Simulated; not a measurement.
# What In2O (built on the sites of a database entry of Al2O) distorts into, part 2 of 3

Aim: this structure of In2O (built on the sites of a database entry of Al2O) is to be tested for unstable modes, and one is followed downhill.

DFT PBE+D4, scalar-relativistic, plane waves, PAW.

So far, highest frequency on the path or at a solved wavevector (cm⁻¹): step 2 (the dispersion) 125. Also lowest frequency on the path (cm⁻¹): step 2 -292.

The structure was built from a prototype and need not be the compound's stable phase.

**4. The mode frozen in, largest atomic shift 0.6 Å**

The atoms are moved along the unstable eigenvector, the largest shift by 0.6 Å, with the cell fixed.

Contents of input.yaml:

```yaml
crystal:
  lattice:
    - [0.0, -3.1691648939, -3.1691648939]
    - [6.3383297878, 3.1691648939, -3.1691648939]
    - [3.1691648939, -6.3383297878, 3.1691648939]
  atoms:
    - { symbol: In, position: [0.1873680574, 0.936521132, 0.6252638851] }
    - { symbol: In, position: [0.9383224821, 0.6876749159, 0.1233550358] }
    - { symbol: In, position: [0.6876319426, 0.438478868, 0.6247361149] }
    - { symbol: In, position: [0.4366775179, 0.1873250841, 0.1266449642] }
    - { symbol: In, position: [0.0626319426, 0.313478868, 0.8747361149] }
    - { symbol: In, position: [0.8133224821, 0.0626749159, 0.3733550358] }
    - { symbol: In, position: [0.5623680574, 0.811521132, 0.8752638851] }
    - { symbol: In, position: [0.3116775179, 0.5623250841, 0.3766449642] }
    - { symbol: O, position: [0.2246441903, 0.1977228455, 0.5507116194] }
    - { symbol: O, position: [0.0253558097, 0.0522771545, -0.0507116194] }
    - { symbol: O, position: [0.7753558097, 0.8022771545, 0.4492883806] }
    - { symbol: O, position: [0.4746441903, 0.4477228455, 0.0507116194] }
kpoints:
  mp_grid: { grid: [8, 6, 8] }
hamiltonian:
  xc: pbe
  dispersion: d4
scf:
  occupations: { method: methfessel_paxton, width: 0.2 }
output:
  forces: true
  stress: true
  eigenvalues: true
```

On the command line:

```bash
$ dft run input.yaml --threads 8 --pin off --max-ram 14336MiB --backend cpu --events-out ev --progress --plain --runs-dir out
```

Numbers of over 12 decimals in the logs are rounded to 6 here.

The program printed:

```text
[...]
Crystal: 12 atoms, lattice volume = 254.639 Å³
Basis set: ecut = 420 eV, 4939 PW (Γ), exchange–correlation on 60×108×108 points (8 copies of the dense FFT grid, shifted against one another)
Bands: 77, of which v1, the nominal top of the filled ones, is band 64 counted from 1 (63 counted from 0)
Symmetry: 4 space group operations
[...]
k-points: 114 of 384
[...]
k-point 0: bands = [... 60 lower, 7.1798, 8.3034, 8.4267, 9.1230, 9.4388, 10.4312, 10.5772, 10.6366, ... 9 higher]
  k-point 1: bands = [... 60 lower, 7.2583, 8.0728, 8.5722, 8.8909, 9.7635, 10.2842, 10.4072, 10.6589, ... 9 higher]
  k-point 2: bands = [... 60 lower, 7.3160, 7.7816, 8.3284, 8.9610, 9.8764, 10.2308, 10.3915, 10.4755, ... 9 higher]
  k-point 113: bands = [... 60 lower, 7.5363, 7.7369, 8.3323, 8.4488, 8.4734, 9.3209, 10.0103, 10.5156, ... 9 higher]
[key lines of the parts left out:]
SCF converged after 8 iterations
Free energy (F): -47049.794820 eV
Fermi energy:    8.962463 eV
P = ⅓ Tr σ = -0.6822 GPa (-6.822 kbar)
```

Elapsed: 10 s, on 8 threads of Intel Xeon Platinum 8488C (Sapphire Rapids), shared host; peak memory 2.1 GiB.

Numbers from this step:

```yaml
pressure: -0.6822 GPa
energy_from_the_undistorted_cell: -169.1 meV/atom
```

The energy, extrapolated to zero smearing, is -169.07 meV/atom against the undistorted cell.

The run ends at a pressure of -0.68 GPa, with forces up to 1.1 eV/Å.

**5. Energy along the mode, all amplitudes (two of the runs are shown above)**

An imaginary frequency means negative curvature, so the energy should fall and then rise again as anharmonic terms take over.

This step gave:

| Property | Result |
| --- | --- |
| depth at the lowest point sampled | 169.1 meV/atom |
| largest atomic shift at that point | 0.6 Å |

Table of energy from the parent by largest atomic shift:

```csv
largest atomic shift (Å),energy from the parent (meV/atom)
0.000,0
0.040,-1.19
0.080,-4.72
0.140,-14.1
0.220,-33.1
0.320,-65.3
0.450,-116
0.600,-169
```

Displacement at unit largest shift by atom:

```csv
atom,x (Å),y (Å),z (Å),size
In1,-0.01,-0.01,0.01,0.01
In2,-0.01,0.01,-0.01,0.02
In3,0.01,0.01,-0.01,0.01
In4,0.01,-0.01,0.01,0.02
In5,0.01,0.01,-0.01,0.01
In6,-0.01,0.01,-0.01,0.02
In7,-0.01,-0.01,0.01,0.01
In8,0.01,-0.01,0.01,0.02
O9,-0.28,-0.68,0.68,1.00
O10,0.28,0.68,-0.68,1.00
O11,0.28,0.68,-0.68,1.00
O12,-0.28,-0.68,0.68,1.00
```

The lowest of the steps tried is the last one, at 0.6 Å, 169 meV/atom below the parent; the bottom of the well need not coincide with a step.

**6. Relaxation from the frozen mode**

Starting from the lowest point found, all atoms and the cell are let go, so that strain and other modes of the same symmetry can join in.

Edit input.yaml of step 4 so:

```diff
@@ -29 +29,6 @@
   eigenvalues: true
+relax:
+  adjacent_minimum: "off"
+  f_tol: 0.002
+  max_steps: 120
+  cell: { stress_tol: 0.03 }
```

The program printed:

```text
[...]
Crystal: 12 atoms, lattice volume = 254.639 Å³
Basis set: ecut = 420 eV, 4939 PW (Γ), exchange–correlation on 60×108×108 points (8 copies of the dense FFT grid, shifted against one another)
Bands: 77, of which v1, the nominal top of the filled ones, is band 64 counted from 1 (63 counted from 0)
Symmetry: 4 space group operations
[...]
k-points: 114 of 384
[...]
SCF iter   1: F=—  HF=-47049.806414 eV  |F-HF|=—  |Δ(HF+E_count)|=         —  Δρ=3.95e-3  dr2=7.46e-2  ethr=1.77e-3  ⟨swp⟩=6.1  Hψ=30871  notcnv=0
[...]
SCF iter   8: F=-47049.794820 eV  HF=-47049.794820 eV  |F-HF|=2.22e-8  |Δ(HF+E_count)|=   4.93e-8  S|Δr|=    0.00e0  Δρ=2.51e-6  dr2=6.24e-8  ethr=7.81e-11  ⟨swp⟩=9.7  Hψ=34098  notcnv=0
SCF 1 converged in 8 iterations: F = -47049.794820 eV  dr2 = 6.24e-8
[...]
relax step   1: F+E_penalty+E_count = -47049.79482043 eV  Δ(F+E_penalty+E_count) = +0.000e0 eV  max|allowed force component| = 7.736e-1 eV/Å  Δτ_max = 0.0000 Å  P = -0.682 GPa  Ω = 254.639 Å³  (8 SCF iters, dr2 threshold 1.00e-7 eV, accepted)
Crystal: 12 atoms, lattice volume = 252.992 Å³
Basis set: ecut = 420 eV, 4927 PW (Γ), exchange–correlation on 60×108×108 points (8 copies of the dense FFT grid, shifted against one another)
[...]
SCF iter   7: F=-47050.726592 eV  HF=-47050.726592 eV  |F-HF|=2.54e-7  |Δ(HF+E_count)|=   2.02e-6  S|Δr|=    0.00e0  Δρ=1.21e-5  dr2=4.64e-7  ethr=9.37e-10  ⟨swp⟩=9.3  Hψ=46150  notcnv=0
SCF 2 converged in 7 iterations: F = -47050.726592 eV  dr2 = 4.64e-7
relax step   2: F+E_penalty+E_count = -47050.72659196 eV  Δ(F+E_penalty+E_count) = -9.318e-1 eV  max|allowed force component| = 5.048e-1 eV/Å  Δτ_max = 0.1949 Å  P = -1.673 GPa  Ω = 252.992 Å³  energy of the carried Pulay correction = +2.463e-3 eV  (7 SCF iters, dr2 threshold 1.20e-6 eV, accepted)
Crystal: 12 atoms, lattice volume = 248.746 Å³
Basis set: ecut = 420 eV, 4851 PW (Γ), exchange–correlation on 60×108×108 points (8 copies of the dense FFT grid, shifted against one another)
[...]
SCF iter   7: F=-47051.369016 eV  HF=-47051.369016 eV  |F-HF|=3.43e-7  |Δ(HF+E_count)|=   9.84e-7  S|Δr|=    0.00e0  Δρ=1.59e-5  dr2=5.69e-7  ethr=9.37e-10  ⟨swp⟩=9.7  Hψ=51477  notcnv=0
SCF 3 converged in 7 iterations: F = -47051.369016 eV  dr2 = 5.69e-7
relax step   3: F+E_penalty+E_count = -47051.36901613 eV  Δ(F+E_penalty+E_count) = -6.424e-1 eV  max|allowed force component| = 7.459e-1 eV/Å  Δτ_max = 0.1950 Å  P = -1.304 GPa  Ω = 248.746 Å³  energy of the carried Pulay correction = +8.890e-3 eV  (7 SCF iters, dr2 threshold 1.20e-6 eV, accepted)
[... from here on, the SCF cycles and remarks between the steps are left out ...]
relax step   4: F+E_penalty+E_count = -47052.16515010 eV  Δ(F+E_penalty+E_count) = -7.961e-1 eV  max|allowed force component| = 4.484e-1 eV/Å  Δτ_max = 0.1217 Å  P = -0.428 GPa  Ω = 243.638 Å³  energy of the carried Pulay correction = +1.676e-2 eV  (7 SCF iters, dr2 threshold 1.20e-6 eV, accepted)
relax step   5: F+E_penalty+E_count = -47052.96592327 eV  Δ(F+E_penalty+E_count) = -8.008e-1 eV  max|allowed force component| = 3.449e-1 eV/Å  Δτ_max = 0.1199 Å  P = +0.874 GPa  Ω = 237.559 Å³  energy of the carried Pulay correction = +2.635e-2 eV  (9 SCF iters, dr2 threshold 1.20e-6 eV, accepted)
relax step   6: F+E_penalty+E_count = -47053.75772322 eV  Δ(F+E_penalty+E_count) = -7.918e-1 eV  max|allowed force component| = 3.267e-1 eV/Å  Δτ_max = 0.1958 Å  P = +1.071 GPa  Ω = 235.209 Å³  energy of the carried Pulay correction = +3.012e-2 eV  (9 SCF iters, dr2 threshold 1.20e-6 eV, accepted)
relax step   7: F+E_penalty+E_count = -47054.04442395 eV  Δ(F+E_penalty+E_count) = -2.867e-1 eV  max|allowed force component| = 5.632e-1 eV/Å  Δτ_max = 0.1151 Å  P = +1.105 GPa  Ω = 233.821 Å³  energy of the carried Pulay correction = +3.236e-2 eV  (8 SCF iters, dr2 threshold 1.20e-6 eV, accepted)
relax step   8: F+E_penalty+E_count = -47053.67035008 eV  Δ(F+E_penalty+E_count) = +3.741e-1 eV  max|allowed force component| = 1.016e0 eV/Å  Δτ_max = 0.1930 Å  P = +2.804 GPa  Ω = 236.281 Å³  energy of the carried Pulay correction = +2.840e-2 eV  (8 SCF iters, dr2 threshold 1.20e-6 eV, rejected (line search))
relax step   9: F+E_penalty+E_count = -47054.14555667 eV  Δ(F+E_penalty+E_count) = -1.011e-1 eV  max|allowed force component| = 1.897e-1 eV/Å  Δτ_max = 0.0965 Å  P = +0.260 GPa  Ω = 236.359 Å³  energy of the carried Pulay correction = +2.827e-2 eV  (12 SCF iters, accepted)
relax step  10: F+E_penalty+E_count = -47054.12104171 eV  Δ(F+E_penalty+E_count) = +2.451e-2 eV  max|allowed force component| = 3.612e-1 eV/Å  Δτ_max = 0.1000 Å  P = -0.494 GPa  Ω = 241.262 Å³  energy of the carried Pulay correction = +2.048e-2 eV  (8 SCF iters, dr2 threshold 1.20e-6 eV, rejected (line search))
relax step  11: F+E_penalty+E_count = -47054.17077945 eV  Δ(F+E_penalty+E_count) = -2.522e-2 eV  max|allowed force component| = 7.014e-2 eV/Å  Δτ_max = 0.0500 Å  P = +0.177 GPa  Ω = 237.768 Å³  energy of the carried Pulay correction = +2.602e-2 eV  (13 SCF iters, accepted)
relax step  12: F+E_penalty+E_count = -47054.17580356 eV  Δ(F+E_penalty+E_count) = -5.024e-3 eV  max|allowed force component| = 4.090e-2 eV/Å  Δτ_max = 0.0500 Å  P = +0.027 GPa  Ω = 238.913 Å³  energy of the carried Pulay correction = +2.420e-2 eV  (8 SCF iters, dr2 threshold 3.07e-7 eV, accepted)
relax step  13: F+E_penalty+E_count = -47054.17641472 eV  Δ(F+E_penalty+E_count) = -6.112e-4 eV  max|allowed force component| = 7.629e-3 eV/Å  Δτ_max = 0.0120 Å  P = -0.052 GPa  Ω = 239.230 Å³  energy of the carried Pulay correction = +2.369e-2 eV  (6 SCF iters, dr2 threshold 1.05e-7 eV, accepted)
relax step  14: F+E_penalty+E_count = -47054.17675362 eV  Δ(F+E_penalty+E_count) = -3.389e-4 eV  max|allowed force component| = 6.489e-3 eV/Å  Δτ_max = 0.0022 Å  P = +0.028 GPa  Ω = 239.107 Å³  energy of the carried Pulay correction = +2.389e-2 eV  (6 SCF iters, dr2 threshold 4.99e-8 eV, accepted)
relax step  15: F+E_penalty+E_count = -47054.17681905 eV  Δ(F+E_penalty+E_count) = -6.543e-5 eV  max|allowed force component| = 1.012e-3 eV/Å  Δτ_max = 0.0013 Å  P = -0.002 GPa  Ω = 239.147 Å³  energy of the carried Pulay correction = +2.383e-2 eV  (6 SCF iters, dr2 threshold 3.54e-8 eV, accepted)
[...]
relax step  33: F+E_penalty+E_count = -47054.50380053 eV  Δ(F+E_penalty+E_count) = -7.261e-5 eV  max|allowed force component| = 1.541e-2 eV/Å  Δτ_max = 0.0071 Å  P = +0.005 GPa  Ω = 242.407 Å³  energy of the carried Pulay correction = +1.035e-3 eV  (12 SCF iters, accepted)
relax step  34: F+E_penalty+E_count = -47054.50396720 eV  Δ(F+E_penalty+E_count) = -1.667e-4 eV  max|allowed force component| = 3.917e-3 eV/Å  Δτ_max = 0.0044 Å  P = +0.000 GPa  Ω = 242.399 Å³  energy of the carried Pulay correction = +1.053e-3 eV  (7 SCF iters, dr2 threshold 1.48e-8 eV, accepted)
relax step  35: F+E_penalty+E_count = -47054.50401926 eV  Δ(F+E_penalty+E_count) = -5.206e-5 eV  max|allowed force component| = 3.532e-3 eV/Å  Δτ_max = 0.0013 Å  P = -0.002 GPa  Ω = 242.370 Å³  energy of the carried Pulay correction = +1.096e-3 eV  (7 SCF iters, dr2 threshold 9.59e-10 eV, accepted)
relax step  36: F+E_penalty+E_count = -47054.50393611 eV  Δ(F+E_penalty+E_count) = +8.315e-5 eV  max|allowed force component| = 2.144e-3 eV/Å  Δτ_max = 0.0008 Å  P = -0.002 GPa  Ω = 242.419 Å³  energy of the carried Pulay correction = +1.016e-3 eV  (7 SCF iters, dr2 threshold 7.79e-10 eV, rejected (line search))
relax step  37: F+E_penalty+E_count = -47054.50400905 eV  Δ(F+E_penalty+E_count) = +1.021e-5 eV  max|allowed force component| = 5.618e-4 eV/Å  Δτ_max = 0.0004 Å  P = -0.001 GPa  Ω = 242.378 Å³  energy of the carried Pulay correction = +1.082e-3 eV  (8 SCF iters, accepted)
relax step  38: F+E_penalty+E_count = -47054.50748141 eV  Δ(F+E_penalty+E_count) = -3.472e-3 eV  max|allowed force component| = 8.597e-4 eV/Å  Δτ_max = 0.0000 Å  P = +0.020 GPa  Ω = 242.378 Å³  stress off target by 1.32e-1 GPa  SCF on the basis re-selected at this cell (its energy is not comparable with the rows above)  (7 SCF iters)
relax step  39: F+E_penalty+E_count = -47054.50816817 eV  Δ(F+E_penalty+E_count) = -6.868e-4 eV  max|allowed force component| = 2.509e-2 eV/Å  Δτ_max = 0.0253 Å  P = -0.022 GPa  Ω = 242.396 Å³  energy of the carried Pulay correction = -6.937e-5 eV  (8 SCF iters, dr2 threshold 4.35e-8 eV, accepted)
relax step  40: F+E_penalty+E_count = -47054.50911941 eV  Δ(F+E_penalty+E_count) = -9.512e-4 eV  max|allowed force component| = 1.610e-2 eV/Å  Δτ_max = 0.0079 Å  P = +0.032 GPa  Ω = 242.143 Å³  energy of the carried Pulay correction = +3.145e-4 eV  (7 SCF iters, dr2 threshold 3.93e-8 eV, accepted)
relax step  41: F+E_penalty+E_count = -47054.50903271 eV  Δ(F+E_penalty+E_count) = +8.670e-5 eV  max|allowed force component| = 7.907e-3 eV/Å  Δτ_max = 0.0024 Å  P = +0.001 GPa  Ω = 242.273 Å³  energy of the carried Pulay correction = +1.003e-4 eV  (6 SCF iters, dr2 threshold 1.62e-8 eV, accepted)
relax step  42: F+E_penalty+E_count = -47054.50903819 eV  Δ(F+E_penalty+E_count) = -5.480e-6 eV  max|allowed force component| = 1.282e-2 eV/Å  Δτ_max = 0.0028 Å  P = +0.042 GPa  Ω = 242.248 Å³  energy of the carried Pulay correction = +1.323e-4 eV  (7 SCF iters, dr2 threshold 3.91e-9 eV, rejected (line search))
relax step  43: F+E_penalty+E_count = -47054.50905271 eV  Δ(F+E_penalty+E_count) = -2.000e-5 eV  max|allowed force component| = 1.471e-3 eV/Å  Δτ_max = 0.0014 Å  P = +0.001 GPa  Ω = 242.286 Å³  energy of the carried Pulay correction = +7.465e-5 eV  (9 SCF iters, accepted)
relax step  44: F+E_penalty+E_count = -47054.50920799 eV  Δ(F+E_penalty+E_count) = -1.553e-4 eV  max|allowed force component| = 1.649e-3 eV/Å  Δτ_max = 0.0000 Å  P = +0.002 GPa  Ω = 242.286 Å³  stress off target by 3.30e-2 GPa  SCF on the basis re-selected at this cell (its energy is not comparable with the rows above)  (6 SCF iters)
relax step  45: F+E_penalty+E_count = -47054.50932505 eV  Δ(F+E_penalty+E_count) = -1.171e-4 eV  max|allowed force component| = 6.825e-4 eV/Å  Δτ_max = 0.0059 Å  P = +0.002 GPa  Ω = 242.271 Å³  energy of the carried Pulay correction = +1.367e-5 eV  (8 SCF iters, dr2 threshold 2.72e-9 eV, accepted)
[...]
SCF iter   5: F=-47054.509318 eV  HF=-47054.509318 eV  |F-HF|=0.00e0  |Δ(HF+E_count)|=  4.37e-11  S|Δr|=    0.00e0  Δρ=5.12e-8  dr2=1.91e-11  ethr=1.00e-12  ⟨swp⟩=4.0  Hψ=26027  notcnv=0
SCF 46 converged in 5 iterations: F = -47054.509318 eV  dr2 = 1.91e-11
relax step  46: F+E_penalty+E_count = -47054.50931756 eV  Δ(F+E_penalty+E_count) = +7.482e-6 eV  max|allowed force component| = 6.932e-4 eV/Å  Δτ_max = 0.0000 Å  P = +0.002 GPa  Ω = 242.271 Å³  stress off target by 1.12e-2 GPa  SCF on the basis re-selected at this cell (its energy is not comparable with the rows above)  (5 SCF iters)
basis re-selected at this cell: Δ(F+E_penalty+E_count) = +7.482e-6 eV, ΔP = +0.000 GPa vs the last step (what re-selecting the basis moved, of the pressure what is left beyond the Pulay correction that the steps carried, after the strain that the cell walked since its last selection, with what the two solves' SCF thresholds leave and, on support functions, any second-order correction that the steps lacked; it is no m [...]
SCF converged after 5 iterations
[...]
Free energy (F): -47054.509318 eV
[...]
Internal energy: -47054.498651 eV  (E = F + TS)
E sigma→0 (E₀):  -47054.506651 eV
Entropy (-TS):   -0.010666 eV (-0.889 meV/atom)
Fermi energy:    9.494381 eV
[...]
--- Forces (eV/Å), atoms counted from 1 ---
  atom   1  In    -0.00015579     0.00060138    -0.00060138
  atom   2  In    -0.00004341     0.00044586    -0.00044586
  atom   3  In    -0.00069325    -0.00034124     0.00034124
  atom   4  In    -0.00002463     0.00045415    -0.00045415
  atom   5  In     0.00015579    -0.00060138     0.00060138
  atom   6  In     0.00002463    -0.00045415     0.00045415
  atom   7  In     0.00069325     0.00034124    -0.00034124
  atom   8  In     0.00004341    -0.00044586     0.00044586
  atom   9  O      0.00015917     0.00051132    -0.00051132
  atom  10  O     -0.00015917    -0.00051132     0.00051132
  atom  11  O      0.00030352    -0.00026439     0.00026439
  atom  12  O     -0.00030352     0.00026439    -0.00026439
  max |Σ_I F_I| component: 0.00e0 eV/Å
--- Stress (GPa, compression-positive) ---
        0.003374       0.004599      -0.004599
        0.004599       0.000740      -0.005103
       -0.004599      -0.005103       0.000740
  P = ⅓ Tr σ = 0.0016 GPa (0.016 kbar)
--- Band table (eV; the first three rows and the last of 114) ---
  k-point 0: bands = [... 60 lower, 6.8567, 8.1086, 8.8902, 9.2522, 10.2583, 10.9497, 11.0748, 12.7765, ... 9 higher]
  k-point 1: bands = [... 60 lower, 6.8724, 7.8774, 8.7867, 9.4498, 10.1254, 10.8851, 11.4970, 12.6136, ... 9 higher]
  k-point 2: bands = [... 60 lower, 6.8914, 7.5245, 8.5347, 9.4222, 10.1256, 11.3165, 11.7927, 12.4602, ... 9 higher]
  k-point 113: bands = [... 60 lower, 8.2219, 8.3830, 8.4341, 8.5419, 8.9675, 9.5656, 10.3475, 10.6005, ... 9 higher]
--- Relaxed structure (41 steps of the walk, 34 accepted, 5 SCFs on fresh bases) ---
  F+E_penalty+E_count = -47054.50931756 eV   max|allowed force component| = 6.932e-4 eV/Å   (the final SCF, on the basis selected at the relaxed cell)
  cell:  # Å, volume = 242.2708 Å³
    - [5.551115123125783e-17, -2.431686, -2.431686]
    - [7.622361, 4.410981, -4.410981]
    - [2.362806, -6.383941, 3.952255]
  atoms:
    - { symbol: In, position: [0.190061, 0.927911, 0.619878] }
    - { symbol: In, position: [0.917474, 0.716071, 0.165052] }
    - { symbol: In, position: [0.680950, 0.469684, 0.638100] }
    - { symbol: In, position: [0.457211, 0.114648, 0.085579] }
    - { symbol: In, position: [0.059939, 0.322089, 0.880122] }
    - { symbol: In, position: [0.792789, 0.135352, 0.414421] }
    - { symbol: In, position: [0.569050, 0.780316, 0.861900] }
    - { symbol: In, position: [0.332526, 0.533929, 0.334948] }
    - { symbol: O, position: [0.202595, 0.149798, 0.594811] }
    - { symbol: O, position: [0.047405, 0.100202, -0.094811] }
    - { symbol: O, position: [0.785572, 0.910985, 0.428857] }
    - { symbol: O, position: [0.464428, 0.339015, 0.071143] }
```

Elapsed: 9.5 min, on 8 threads; peak memory 2.5 GiB; 74 min of CPU time.

(Part 2 of 3 ends here.)

[Logs are printed without paths, hosts, clocks, repeated set-up lines and the standing remarks that a program may print on its own settings, such as how far it seeks lower states.]

[Hosts, paths, dates, database ids (printed as entryN), source tags and the programs' standing remarks are cut or masked in the printed files.]
